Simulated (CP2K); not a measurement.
Consider oxalic acid at its PBE geometry (Å).

```xyz
8

O    -0.9987    0.9050   -1.1730
C    -0.7358    0.2545   -0.0056
O    -1.5363    0.0936    0.8957
C     0.7356   -0.2545    0.0059
O     0.9990   -0.9051    1.1730
O     1.5358   -0.0934   -0.8956
H    -1.9358    1.1869   -1.1087
H     1.9361   -1.1870    1.1082
```

Method: CP2K XAS_TDP, all-electron GAPW, PBEh(45%), aug-cc-pVDZ, TDA, no relativity.

Q: Where do the C K-edge lines lie, and how strong are they?

Leading lines: C2 283.16 eV. The leading line of an atom is its first one with 35 % of the strongest within 2.5 eV of its lowest line over the strength cut. 

The first six lines of each atom with a strength over 0.0015:

```
                             atom  energy (eV)  states  strength, one atom
C2 (bonded to C and 2 O), 2 alike       283.16       1              0.0627
                                        288.48       1              0.0224
                                        288.69       1              0.0030
                                        289.23       1              0.0100
                                        290.37       1              0.0045
                                        290.59       1              0.0135
```

Lines are vertical, at one geometry, with no vibrational structure. Without a correction of the core level, line positions, and the gaps between valence and Rydberg lines, follow the share of exact exchange. At this level such K lines come out 3 to 6 eV under measured ones. These values hold no scalar relativity, about 0.1 eV for C 1s. Rydberg lines, and the discretised continuum above threshold, depend on the basis and the box.

Measured cost: 28 s on 4 threads of Arm Neoverse V2, shared host (CP2K, core-level spectrum, PBEh(45%), all-electron, C2H2O4, 8 atoms, basis aug-cc-pVDZ).

[Banner, clock and machine lines of the logs are left out without a mark of their own.]

[Logs are printed without paths, hosts, clocks, repeated set-up lines and the standing remarks that a program may print on its own settings, such as how far it seeks lower states.]

[Hosts, paths, dates, database ids (printed as entryN), source tags and the programs' standing remarks are cut or masked in the printed files.]
